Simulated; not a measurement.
Computed results, one entry a study.

```
! title: Graphene on SnSe2: bands of a van der Waals stack
! method: DFT, PBE, plane-wave PAW, default files, scalar-relativistic
! program: unnamed code
! settings of one run: cutoff 420 eV, 6×6×1 k-mesh, Fermi-Dirac occupations, smearing width 0.05 eV, photon energies (21.2, 40.8, 250, 1486.7, 5414.7) eV, gaussian fwhm 0.6 eV, lorentzian fwhm at zero 0.05 eV, sample temperature 300 K, light unpolarised, analyser angle 60 deg from the beam (unpolarised) or the polarisation (linear), emission gaussian fwhm 0.2 eV, emission angle 75 deg from the normal, DOS method Gaussian, spectral half width 0.15 eV, supercell matrix ([3, 1, 0], [-1, 2, 0], [0, 0, 1]), paw, dipole on, PAW set soft 2
! cost: 3 runs, 6.3 min in all on 4 threads of Arm Neoverse V1, shared host (the runs of this entry)
! notes: The program’s warnings: xc potential rough in thin density. Spin–orbit coupling is left out, which matters for the heavy atoms here.
! least gap of the main run, on its meshes and path: under 0.05 eV or none
! work function, upper face: 4.37 eV
! strongest listed peak within 13 eV of the zero, at 1486.7 eV: 12.6 eV binding, mostly Se 4s
! strongest listed peak within 13 eV of the zero, at 21.2 eV: 6.3 eV binding, mostly C 2p
CELL_PARAMETERS angstrom
6.54941 0.00000 0.00000
-3.27470 5.67195 0.00000
0.00000 0.00000 20.40573
ATOMIC_POSITIONS crystal
C 0.19045 0.23808 0.66055
C 0.33333 0.66667 0.66057
C 0.47614 0.09519 0.66006
C 0.61904 0.52386 0.66006
C 0.76192 0.95237 0.66055
C 0.90481 0.38096 0.66006
C 0.04763 0.80955 0.66055
C 0.23806 0.04760 0.66040
C 0.38095 0.47622 0.66049
C 0.52378 0.90473 0.66049
C 0.66667 0.33333 0.65972
C 0.80954 0.76194 0.66040
C 0.95240 0.19046 0.66040
C 0.09527 0.61905 0.66049
Se 0.33376 0.33299 0.49167
Se 0.66701 0.00077 0.49167
Se 0.99923 0.66624 0.49167
Sn 0.00000 0.00000 0.41271
Sn 0.33333 0.66667 0.41281
Sn 0.66667 0.33333 0.41242
Se 0.33285 0.99946 0.33363
Se 0.66661 0.66715 0.33363
Se 0.00054 0.33339 0.33363
```

[Logs are printed without paths, hosts, clocks, repeated set-up lines and the standing remarks that a program may print on its own settings, such as how far it seeks lower states.]

[Hosts, paths, dates, database ids (printed as entryN), source tags and the programs' standing remarks are cut or masked in the printed files.]

[Maps of the electrostatic potential energy from the program leave out the sawtooth potential of an applied field or a dipole correction, so their vacuum need not be flat; work functions include it.]
